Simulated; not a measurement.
# Mg on Al(111): change of the work function, part 2 of 5

Wanted: Δφ(θ) for Mg/Al(111), starting from the bridge site.

Plane-wave DFT, r2SCAN, built-in PAW.

So far, work function, upper face (eV): step 2 (the clean slab) 4.04.

### 3. The covered slab, k-mesh 4×4×1, coverage 0.111 ML

System of this step: Mg/Al(111). The cell holds 37 atoms: 36 Al and 1 Mg. Cell: a = 8.591 Å, b = 8.591 Å, c = 27.215 Å, α = 90.0°, β = 90.0°, γ = 60.0°. Vacuum lies along c.

The clean slab as it ended is repeated in the plane and the adsorbate is set on one face; the cell's size fixes the coverage, and the k-mesh shrinks with it to keep the sampling density about even. Adsorbate and upper layers relax, since the dipole depends on the height.

Contents of input.yaml:

```yaml
crystal:
  lattice:
    - [8.5913473915, 0.0, 0.0]
    - [4.2956736957, 7.4403250937, 0.0]
    - [0.0, 0.0, 27.2149730549]
  atoms:
    - { symbol: Al, position: [0.0, 0.0, 0.330700309] }
    - { symbol: Al, position: [0.1111111111, 0.1111111111, 0.4166187696] }
    - { symbol: Al, position: [0.2222222222, 0.2222222222, 0.4990622053] }
    - { symbol: Al, position: [0.0, 0.0, 0.5829877902] }
    - { symbol: Al, position: [0.0, 0.3333333333, 0.330700309] }
    - { symbol: Al, position: [0.1111111111, 0.4444444444, 0.4166187696] }
    - { symbol: Al, position: [0.2222222222, 0.5555555556, 0.4990622053] }
    - { symbol: Al, position: [0.0, 0.3333333333, 0.5829877902] }
    - { symbol: Al, position: [0.0, 0.6666666667, 0.330700309] }
    - { symbol: Al, position: [0.1111111111, 0.7777777778, 0.4166187696] }
    - { symbol: Al, position: [0.2222222222, 0.8888888889, 0.4990622053] }
    - { symbol: Al, position: [0.0, 0.6666666667, 0.5829877902] }
    - { symbol: Al, position: [0.3333333333, 0.0, 0.330700309] }
    - { symbol: Al, position: [0.4444444444, 0.1111111111, 0.4166187696] }
    - { symbol: Al, position: [0.5555555556, 0.2222222222, 0.4990622053] }
    - { symbol: Al, position: [0.3333333333, 0.0, 0.5829877902] }
    - { symbol: Al, position: [0.3333333333, 0.3333333333, 0.330700309] }
    - { symbol: Al, position: [0.4444444444, 0.4444444444, 0.4166187696] }
    - { symbol: Al, position: [0.5555555556, 0.5555555556, 0.4990622053] }
    - { symbol: Al, position: [0.3333333333, 0.3333333333, 0.5829877902] }
    - { symbol: Al, position: [0.3333333333, 0.6666666667, 0.330700309] }
    - { symbol: Al, position: [0.4444444444, 0.7777777778, 0.4166187696] }
    - { symbol: Al, position: [0.5555555556, 0.8888888889, 0.4990622053] }
    - { symbol: Al, position: [0.3333333333, 0.6666666667, 0.5829877902] }
    - { symbol: Al, position: [0.6666666667, 0.0, 0.330700309] }
    - { symbol: Al, position: [0.7777777778, 0.1111111111, 0.4166187696] }
    - { symbol: Al, position: [0.8888888889, 0.2222222222, 0.4990622053] }
    - { symbol: Al, position: [0.6666666667, 0.0, 0.5829877902] }
    - { symbol: Al, position: [0.6666666667, 0.3333333333, 0.330700309] }
    - { symbol: Al, position: [0.7777777778, 0.4444444444, 0.4166187696] }
    - { symbol: Al, position: [0.8888888889, 0.5555555556, 0.4990622053] }
    - { symbol: Al, position: [0.6666666667, 0.3333333333, 0.5829877902] }
    - { symbol: Al, position: [0.6666666667, 0.6666666667, 0.330700309] }
    - { symbol: Al, position: [0.7777777778, 0.7777777778, 0.4166187696] }
    - { symbol: Al, position: [0.8888888889, 0.8888888889, 0.4990622053] }
    - { symbol: Al, position: [0.6666666667, 0.6666666667, 0.5829877902] }
    - { symbol: Mg, position: [0.1666666667, 0.0, 0.669299691] }
kpoints:
  mp_grid: { grid: [4, 4, 1] }
hamiltonian:
  xc: r2scan
scf:
  occupations: { method: fermi_dirac, width: 0.1 }
  convergence: { dr2_threshold: 1.0e-08 }
efield:
  axis: 3
  dipole_correction: true
  ramp_position: 0.97
  ramp_width: 0.06
relax:
  f_tol: 0.02
  max_steps: 60
  constraints:
    - { sites: [0, 1, 4, 5, 8, 9, 12, 13, 16, 17, 20, 21, 24, 25, 28, 29, 32, 33] }
output:
  bader: true
  write_potential: true
  write_density: true
  volumetric_format: npy
```

Launch:

```sh
$ dft run input.yaml --threads 4 --pin off --max-ram 6144MiB --backend cpu --events-out ev --progress --plain --runs-dir out
```

Numbers of over 12 decimals in the logs are rounded to 6 here.

The log of the run:

```text
[...]
Crystal: 37 atoms, lattice volume = 1739.647 Å³
Basis set: ecut = 500 eV, 44319 PW (Γ), exchange–correlation on 256×256×800 points (64 copies of the dense FFT grid, shifted against one another)
Bands: 96, of which v1, the nominal top of the filled ones, is band 59 counted from 1 (58 counted from 0)
Symmetry: 2 space group operations
[...]
k-points: 7 of 16 (time reversal used)
[...]
SCF iter   1: F=—  HF=-21372.661962 eV  |F-HF|=—  |Δ(HF+E_count)|=         —  Δρ=2.50e-3  dr2=4.65e-1  dr2_τ=1.39e-1  ethr=1.77e-3  p=0.162 e·Å  D=1.68e-2 V/Å  ΔV_dip=-0.46 eV  dr2_dipole=5.18e-2  V_vac-E_F(+/−)=3.48/3.94 eV  ⟨swp⟩=13.9  Hψ=4759  notcnv=0  defer=7
[...]
SCF iter   8: F=-21372.891766 eV  HF=-21372.891766 eV  |F-HF|=8.62e-10  |Δ(HF+E_count)|=   9.73e-8  Δρ=3.87e-7  dr2=5.30e-9  dr2_τ=2.80e-11  ethr=8.47e-12  p=0.149 e·Å  D=1.55e-2 V/Å  ΔV_dip=-0.42 eV  dr2_dipole=2.37e-10  V_vac-E_F(+/−)=3.57/3.99 eV  ⟨swp⟩=12.0  Hψ=4836  notcnv=0
SCF 1 converged in 8 iterations: F = -21372.891766 eV  dr2 = 5.30e-9
[...]
relax step   1: F+E_penalty+E_count = -21372.89176569 eV  Δ(F+E_penalty+E_count) = +0.000e0 eV  max|allowed force component| = 3.737e-1 eV/Å  Δτ_max = 0.0000 Å  (8 SCF iters, accepted)
[...]
SCF iter   7: F=-21372.944915 eV  HF=-21372.944915 eV  |F-HF|=1.24e-9  |Δ(HF+E_count)|=   3.30e-8  Δρ=3.32e-7  dr2=5.98e-9  dr2_τ=2.66e-11  ethr=8.47e-12  p=0.143 e·Å  D=1.48e-2 V/Å  ΔV_dip=-0.40 eV  dr2_dipole=1.42e-11  V_vac-E_F(+/−)=3.60/4.00 eV  ⟨swp⟩=12.7  Hψ=4858  notcnv=0
SCF 2 converged in 7 iterations: F = -21372.944915 eV  dr2 = 5.98e-9
relax step   2: F+E_penalty+E_count = -21372.94491537 eV  Δ(F+E_penalty+E_count) = -5.315e-2 eV  max|allowed force component| = 8.951e-2 eV/Å  Δτ_max = 0.0844 Å  (7 SCF iters, accepted)
SCF iter   1: F=—  HF=-21372.929708 eV  |F-HF|=—  |Δ(HF+E_count)|=         —  Δρ=4.54e-4  dr2=6.37e-3  dr2_τ=1.12e-2  ethr=1.14e-4  p=0.143 e·Å  D=1.48e-2 V/Å  ΔV_dip=-0.40 eV  dr2_dipole=3.25e-4  V_vac-E_F(+/−)=3.60/4.00 eV  ⟨swp⟩=5.7  Hψ=2181  notcnv=0  defer=28
[...]
SCF iter   7: F=-21372.957102 eV  HF=-21372.957102 eV  |F-HF|=7.28e-11  |Δ(HF+E_count)|=   9.61e-9  Δρ=1.89e-7  dr2=2.05e-9  dr2_τ=7.24e-12  ethr=8.47e-12  p=0.144 e·Å  D=1.50e-2 V/Å  ΔV_dip=-0.41 eV  dr2_dipole=1.94e-10  V_vac-E_F(+/−)=3.60/4.00 eV  ⟨swp⟩=11.9  Hψ=4822  notcnv=0
SCF 3 converged in 7 iterations: F = -21372.957102 eV  dr2 = 2.05e-9
relax step   3: F+E_penalty+E_count = -21372.95710249 eV  Δ(F+E_penalty+E_count) = -1.219e-2 eV  max|allowed force component| = 6.889e-2 eV/Å  Δτ_max = 0.0581 Å  (7 SCF iters, accepted)
[...]
relax step   4: F+E_penalty+E_count = -21372.96351997 eV  Δ(F+E_penalty+E_count) = -6.417e-3 eV  max|allowed force component| = 4.135e-2 eV/Å  Δτ_max = 0.1301 Å  (7 SCF iters, accepted)
[...]
relax step   5: F+E_penalty+E_count = -21372.97146654 eV  Δ(F+E_penalty+E_count) = -7.947e-3 eV  max|allowed force component| = 6.332e-2 eV/Å  Δτ_max = 0.1960 Å  (8 SCF iters, accepted)
[...]
relax step   6: F+E_penalty+E_count = -21372.98334263 eV  Δ(F+E_penalty+E_count) = -1.188e-2 eV  max|allowed force component| = 5.135e-2 eV/Å  Δτ_max = 0.1931 Å  (8 SCF iters, accepted)
[...]
relax step   7: F+E_penalty+E_count = -21372.99232105 eV  Δ(F+E_penalty+E_count) = -8.978e-3 eV  max|allowed force component| = 5.807e-2 eV/Å  Δτ_max = 0.1950 Å  (8 SCF iters, accepted)
[...]
relax step   8: F+E_penalty+E_count = -21372.99243527 eV  Δ(F+E_penalty+E_count) = -1.142e-4 eV  max|allowed force component| = 5.000e-2 eV/Å  Δτ_max = 0.1032 Å  (8 SCF iters, accepted)
SCF iter   1: F=—  HF=-21372.978239 eV  |F-HF|=—  |Δ(HF+E_count)|=         —  Δρ=1.41e-4  dr2=1.16e-3  dr2_τ=6.38e-3  ethr=5.01e-6  p=0.152 e·Å  D=1.58e-2 V/Å  ΔV_dip=-0.43 eV  dr2_dipole=8.29e-5  V_vac-E_F(+/−)=3.58/4.01 eV  ⟨swp⟩=7.7  Hψ=2335  notcnv=0  defer=27
[...]
SCF iter   7: F=-21372.993390 eV  HF=-21372.993390 eV  |F-HF|=2.00e-9  |Δ(HF+E_count)|=   2.32e-8  Δρ=1.49e-7  dr2=2.52e-9  dr2_τ=6.80e-12  ethr=8.47e-12  p=0.151 e·Å  D=1.57e-2 V/Å  ΔV_dip=-0.43 eV  dr2_dipole=7.92e-10  V_vac-E_F(+/−)=3.58/4.01 eV  ⟨swp⟩=12.3  Hψ=4700  notcnv=0
SCF 9 converged in 7 iterations: F = -21372.993390 eV  dr2 = 2.52e-9
relax step   9: F+E_penalty+E_count = -21372.99338969 eV  Δ(F+E_penalty+E_count) = -9.544e-4 eV  max|allowed force component| = 3.606e-3 eV/Å  Δτ_max = 0.0371 Å  (7 SCF iters, accepted)
NSCF: frozen V_eff on 7 k-points
[...]
SCF iter   2: F=-21372.993390 eV  HF=-21372.993390 eV  |F-HF|=3.49e-10  |Δ(HF+E_count)|=  5.35e-10  Δρ=6.23e-8  dr2=4.08e-10  dr2_τ=1.14e-12  ethr=2.13e-12  p=0.151 e·Å  D=1.57e-2 V/Å  ΔV_dip=-0.43 eV  dr2_dipole=8.30e-11  V_vac-E_F(+/−)=3.58/4.01 eV  ⟨swp⟩=10.0  Hψ=3776  notcnv=0
SCF 10 converged in 2 iterations: F = -21372.993390 eV  dr2 = 4.08e-10
[...]
WARN: The output density's exchange-correlation potential varies sharply where the density is thin. Do not read a vacuum level from v_tot or v_xc, or from such a field of the output density. On a cell that repeats whose density bears no net charge and no dipole along the vacuum's axis use v_es (v_loc + v_h of the components); under efield.dipole_correction with no amplitude use v_es + v_field, which holds any externa [...]
SCF converged after 2 iterations
Free energy (F): -21372.993390 eV
[...]
Internal energy: -21372.524844 eV  (E = F + TS)
E sigma→0 (E₀):  -21372.759117 eV
Entropy (-TS):   -0.468546 eV (-12.663 meV/atom)
Fermi energy:    0.389477 eV
Dipole field:    D = 0.015684 V/Å  (p = 0.150782 e·Å, saw-weighted, corrected)
Work function:   Φ+ = 3.5784 eV   Φ− = 4.0052 eV
[...]
--- Forces (eV/Å), atoms counted from 1 ---
  atom   1  Al     0.04264502    -0.02505400     0.10926159
  atom   2  Al     0.00000000    -0.10029988    -0.20193141
  atom   3  Al    -0.00020852     0.00005788    -0.00035886
  atom   4  Al    -0.00062202     0.00091773    -0.00016009
  atom   5  Al     0.00000000    -0.06163427     0.19822821
  atom   6  Al    -0.00118519    -0.00018957    -0.14728735
  atom   7  Al     0.00069077     0.00033859    -0.00011863
  atom   8  Al     0.00000000    -0.00127340    -0.00069738
  atom   9  Al     0.05363247     0.03061708     0.19793427
  atom  10  Al     0.08664756     0.04995995    -0.20243202
  atom  11  Al    -0.00000000     0.00001361    -0.00019651
  atom  12  Al    -0.00018487    -0.00096472     0.00036775
  atom  13  Al    -0.04264502    -0.02505400     0.10926159
  atom  14  Al    -0.05120233    -0.03051256    -0.16429500
  atom  15  Al    -0.00000000     0.00083794    -0.00026888
  atom  16  Al     0.00062202     0.00091773    -0.00016009
  atom  17  Al    -0.00788335     0.00536071     0.20730644
  atom  18  Al    -0.00000000     0.05851209    -0.16544130
  atom  19  Al    -0.00069077     0.00033859    -0.00011863
  atom  20  Al     0.00040074    -0.00019326     0.00007490
  atom  21  Al    -0.00000000     0.04945022     0.10839358
  atom  22  Al    -0.08664756     0.04995995    -0.20243202
  atom  23  Al    -0.00036037     0.00041823    -0.00071039
  atom  24  Al     0.00000000    -0.00061325     0.00088172
  atom  25  Al     0.00000000    -0.00983705     0.20747105
  atom  26  Al     0.05120233    -0.03051256    -0.16429500
  atom  27  Al     0.00020852     0.00005788    -0.00035886
  atom  28  Al     0.00000000    -0.00038630     0.00007189
  atom  29  Al     0.00788335     0.00536071     0.20730644
  atom  30  Al     0.00118519    -0.00018957    -0.14728735
  atom  31  Al    -0.00000000     0.00071445     0.00085858
  atom  32  Al    -0.00040074    -0.00019326     0.00007490
  atom  33  Al    -0.05363247     0.03061708     0.19793427
  atom  34  Al     0.00000000    -0.00058771    -0.14602534
  atom  35  Al     0.00036037     0.00041823    -0.00071039
  atom  36  Al     0.00018487    -0.00096472     0.00036775
  atom  37  Mg    -0.00000000     0.00359856    -0.00056518
  max |Σ_I F_I| component: 5.58e-5 eV/Å
--- Band table (eV; the first three rows and the last of 7) ---
  k-point 0: bands = [... 55 lower, -0.3549, -0.1966, -0.1961, -0.1246, -0.1096, -0.1091, -0.0652, 0.7636, ... 33 higher]
  k-point 1: bands = [... 55 lower, -0.0129, 0.0114, 0.1030, 0.1035, 0.1745, 0.2774, 0.2843, 0.6665, ... 33 higher]
  k-point 2: bands = [... 55 lower, 0.2927, 0.5442, 0.5554, 0.6039, 0.6191, 0.6257, 0.6434, 1.1013, ... 33 higher]
  k-point 6: bands = [... 55 lower, -0.0498, 0.2961, 0.3905, 0.5484, 0.6861, 0.7045, 0.7687, 0.9774, ... 33 higher]
--- Relaxed structure (9 steps of the walk, 9 accepted, 0 SCFs on fresh bases) ---
  F+E_penalty+E_count = -21372.99338969 eV   max|allowed force component| = 3.606e-3 eV/Å
  atoms:
    - { symbol: Al, position: [1.6666657356025487e-11, 0.0, 0.330700] }
    - { symbol: Al, position: [0.111111, 0.111111, 0.416619] }
    - { symbol: Al, position: [0.221622, 0.221830, 0.498893] }
    - { symbol: Al, position: [-0.00706506, 0.00356762, 0.583176] }
    - { symbol: Al, position: [1.6666695801248466e-11, 0.3333333333, 0.330700] }
    - { symbol: Al, position: [0.111111, 0.444444, 0.416619] }
    - { symbol: Al, position: [0.221599, 0.556376, 0.498870] }
    - { symbol: Al, position: [-0.000616582, 0.334566, 0.583282] }
    - { symbol: Al, position: [-3.333322506904324e-11, 0.6666666667, 0.330700] }
    - { symbol: Al, position: [0.111111, 0.7777777778, 0.416619] }
    - { symbol: Al, position: [0.222261, 0.888812, 0.500075] }
    - { symbol: Al, position: [-0.000491416, 0.666219, 0.583306] }
    - { symbol: Al, position: [0.333333, 0, 0.330700] }
    - { symbol: Al, position: [0.444444, 0.111111, 0.416619] }
    - { symbol: Al, position: [0.555611, 0.222112, 0.498502] }
    - { symbol: Al, position: [0.336831, 0.00356762, 0.583176] }
    - { symbol: Al, position: [0.333333, 0.3333333333, 0.330700] }
    - { symbol: Al, position: [0.444444, 0.444444, 0.416619] }
    - { symbol: Al, position: [0.555358, 0.556376, 0.498870] }
    - { symbol: Al, position: [0.333324, 0.333187, 0.581911] }
    - { symbol: Al, position: [0.333333, 0.6666666667, 0.330700] }
    - { symbol: Al, position: [0.444444, 0.7777777778, 0.416619] }
    - { symbol: Al, position: [0.555250, 0.888211, 0.498902] }
    - { symbol: Al, position: [0.337180, 0.658974, 0.583021] }
    - { symbol: Al, position: [0.666667, 0, 0.330700] }
    - { symbol: Al, position: [0.777778, 0.111111, 0.416619] }
    - { symbol: Al, position: [0.889881, 0.221830, 0.498893] }
    - { symbol: Al, position: [0.666689, -4.410161360398919e-5, 0.581931] }
    - { symbol: Al, position: [0.666667, 0.3333333333, 0.330700] }
    - { symbol: Al, position: [0.777778, 0.444444, 0.416619] }
    - { symbol: Al, position: [0.888897, 0.555539, 0.498970] }
    - { symbol: Al, position: [0.666823, 0.333187, 0.581911] }
    - { symbol: Al, position: [0.666667, 0.6666666667, 0.330700] }
    - { symbol: Al, position: [0.777778, 0.777778, 0.416619] }
    - { symbol: Al, position: [0.889872, 0.888211, 0.498902] }
    - { symbol: Al, position: [0.667606, 0.666219, 0.583306] }
    - { symbol: Mg, position: [0.223119, -0.112905, 0.666623] }
--- Bader charges: 37 sites ---
  site symbol  charge [e]  shift [e]
     0     Al      0.0110     0.0000
     1     Al     -0.0256     0.0000
     2     Al     -0.0155     0.0000
     3     Al     -0.2092     0.0000
     4     Al      0.0289     0.0000
     5     Al     -0.0317     0.0000
     6     Al     -0.0149     0.0000
     7     Al      0.0148     0.0000
     8     Al      0.0288     0.0000
     9     Al     -0.0255     0.0000
    10     Al      0.0570     0.0000
    11     Al      0.0154     0.0000
    12     Al      0.0110     0.0000
    13     Al     -0.0322     0.0000
    14     Al     -0.0211     0.0001
    15     Al     -0.2091     0.0000
    16     Al      0.0357     0.0000
    17     Al     -0.0322     0.0000
    18     Al     -0.0149     0.0000
    19     Al     -0.0120     0.0000
    20     Al      0.0108     0.0000
    21     Al     -0.0255     0.0000
    22     Al     -0.0153     0.0000
    23     Al     -0.2145     0.0000
    24     Al      0.0357     0.0000
    25     Al     -0.0322     0.0000
    26     Al     -0.0155     0.0000
    27     Al     -0.0112     0.0000
    28     Al      0.0357     0.0000
    29     Al     -0.0317     0.0000
    30     Al     -0.0641     0.0000
    31     Al     -0.0119     0.0000
    32     Al      0.0288     0.0000
    33     Al     -0.0319     0.0000
    34     Al     -0.0153     0.0000
    35     Al      0.0154     0.0000
    36     Mg      0.7841     0.0001
  estimated error of the sums over rays = 3.5e-4 e
```

Wall time 31 min (4 threads of Arm Neoverse N1, shared host); peak memory 4.9 GiB; 1.7 h of CPU time.

Relaxation path:

```tsv
step	energy less that of the first step (eV)	largest force component (eV/Å)
1	0.0000	0.3737
2	-0.0531	0.0895
3	-0.0653	0.0689
4	-0.0718	0.0413
5	-0.0797	0.0633
6	-0.0916	0.0514
7	-0.1006	0.0581
8	-0.1007	0.0500
9	-0.1016	0.0036
```

Forces are held to the 2 operations that the run works with; a distortion that breaks them can't arise in this run.

The atoms that moved most (Å):

```tsv
atom	dx	dy	dz	length
Mg37	0.000	-0.840	-0.073	0.843
Al24	0.000	-0.057	0.001	0.057
Al4	-0.045	0.027	0.005	0.053
Al16	0.045	0.027	0.005	0.053
Al32	0.001	-0.001	-0.029	0.029
Al20	-0.001	-0.001	-0.029	0.029
Al28	0.000	0.000	-0.029	0.029
Al11	0.000	-0.001	0.028	0.028
```

Final coordinates:

```
Al Mg
1.0
     8.59135    0.00000    0.00000
     4.29567    7.44033    0.00000
     0.00000    0.00000   27.21497
Al Mg
36 1
Direct
  0.00000 0.00000 0.33070
  0.11111 0.11111 0.41662
  0.22162 0.22183 0.49889
  0.99293 0.00357 0.58318
  0.00000 0.33333 0.33070
  0.11111 0.44444 0.41662
  0.22160 0.55638 0.49887
  0.99938 0.33457 0.58328
  0.00000 0.66667 0.33070
  0.11111 0.77778 0.41662
  0.22226 0.88881 0.50007
  0.99951 0.66622 0.58331
  0.33333 0.00000 0.33070
  0.44444 0.11111 0.41662
  0.55561 0.22211 0.49850
  0.33683 0.00357 0.58318
  0.33333 0.33333 0.33070
  0.44444 0.44444 0.41662
  0.55536 0.55638 0.49887
  0.33332 0.33319 0.58191
  0.33333 0.66667 0.33070
  0.44444 0.77778 0.41662
  0.55525 0.88821 0.49890
  0.33718 0.65897 0.58302
  0.66667 0.00000 0.33070
  0.77778 0.11111 0.41662
  0.88988 0.22183 0.49889
  0.66669 0.99996 0.58193
  0.66667 0.33333 0.33070
  0.77778 0.44444 0.41662
  0.88890 0.55554 0.49897
  0.66682 0.33319 0.58191
  0.66667 0.66667 0.33070
  0.77778 0.77778 0.41662
  0.88987 0.88821 0.49890
  0.66761 0.66622 0.58331
  0.22312 0.88709 0.66662
```

This step gave:

```yaml
energy_at_zero_smearing: -21372.7591 eV
work_function_upper_face: 3.578 eV
work_function_lower_face: 4.005 eV
dipole_along_the_normal: 0.1508 e·Å
step_between_the_vacuum_levels: -0.4268 eV
```

Running mean over 2.338 Å of the planar mean; the ramp of the sawtooth is left out. Electron's electrostatic potential energy less the Fermi level against z:

```tsv
z (Å)	electron's electrostatic potential energy less the Fermi level (eV)
3.5	4.01
4.0	4.00
4.5	4.00
5.0	4.00
5.5	3.98
6.0	3.92
6.5	3.69
7.0	2.91
7.5	0.991
8.0	-1.39
8.5	-3.50
9.0	-4.43
9.5	-4.58
10.0	-4.60
10.5	-4.63
11.0	-4.64
11.5	-4.75
12.0	-4.98
12.5	-5.02
13.0	-4.95
13.5	-4.74
14.0	-4.79
14.5	-4.85
15.0	-4.82
15.5	-4.69
16.0	-4.34
16.5	-3.18
17.0	-1.32
17.5	0.589
18.0	1.96
18.5	2.41
19.0	2.69
19.5	3.10
20.0	3.39
20.5	3.51
21.0	3.55
21.5	3.57
22.0	3.58
22.5	3.58
23.0	3.58
23.5	3.58
24.0	3.58
```

The relaxation took 9 steps and lowered the energy by 0.10 eV; the largest force on the free atoms ends at 0.0036 eV/Å.

The covered face has 3.58 eV, -0.46 eV against the clean one; the bare back face has moved by -0.02 eV, a measure of how thin the slab is.

(Continued in part 3 of 5.)

[Logs are printed without paths, hosts, clocks, repeated set-up lines and the standing remarks that a program may print on its own settings, such as how far it seeks lower states.]

[Hosts, paths, dates, database ids (printed as entryN), source tags and the programs' standing remarks are cut or masked in the printed files.]

[Maps of the electrostatic potential energy from the program leave out the sawtooth potential of an applied field or a dipole correction, so their vacuum need not be flat; planar profiles and work functions include it.]
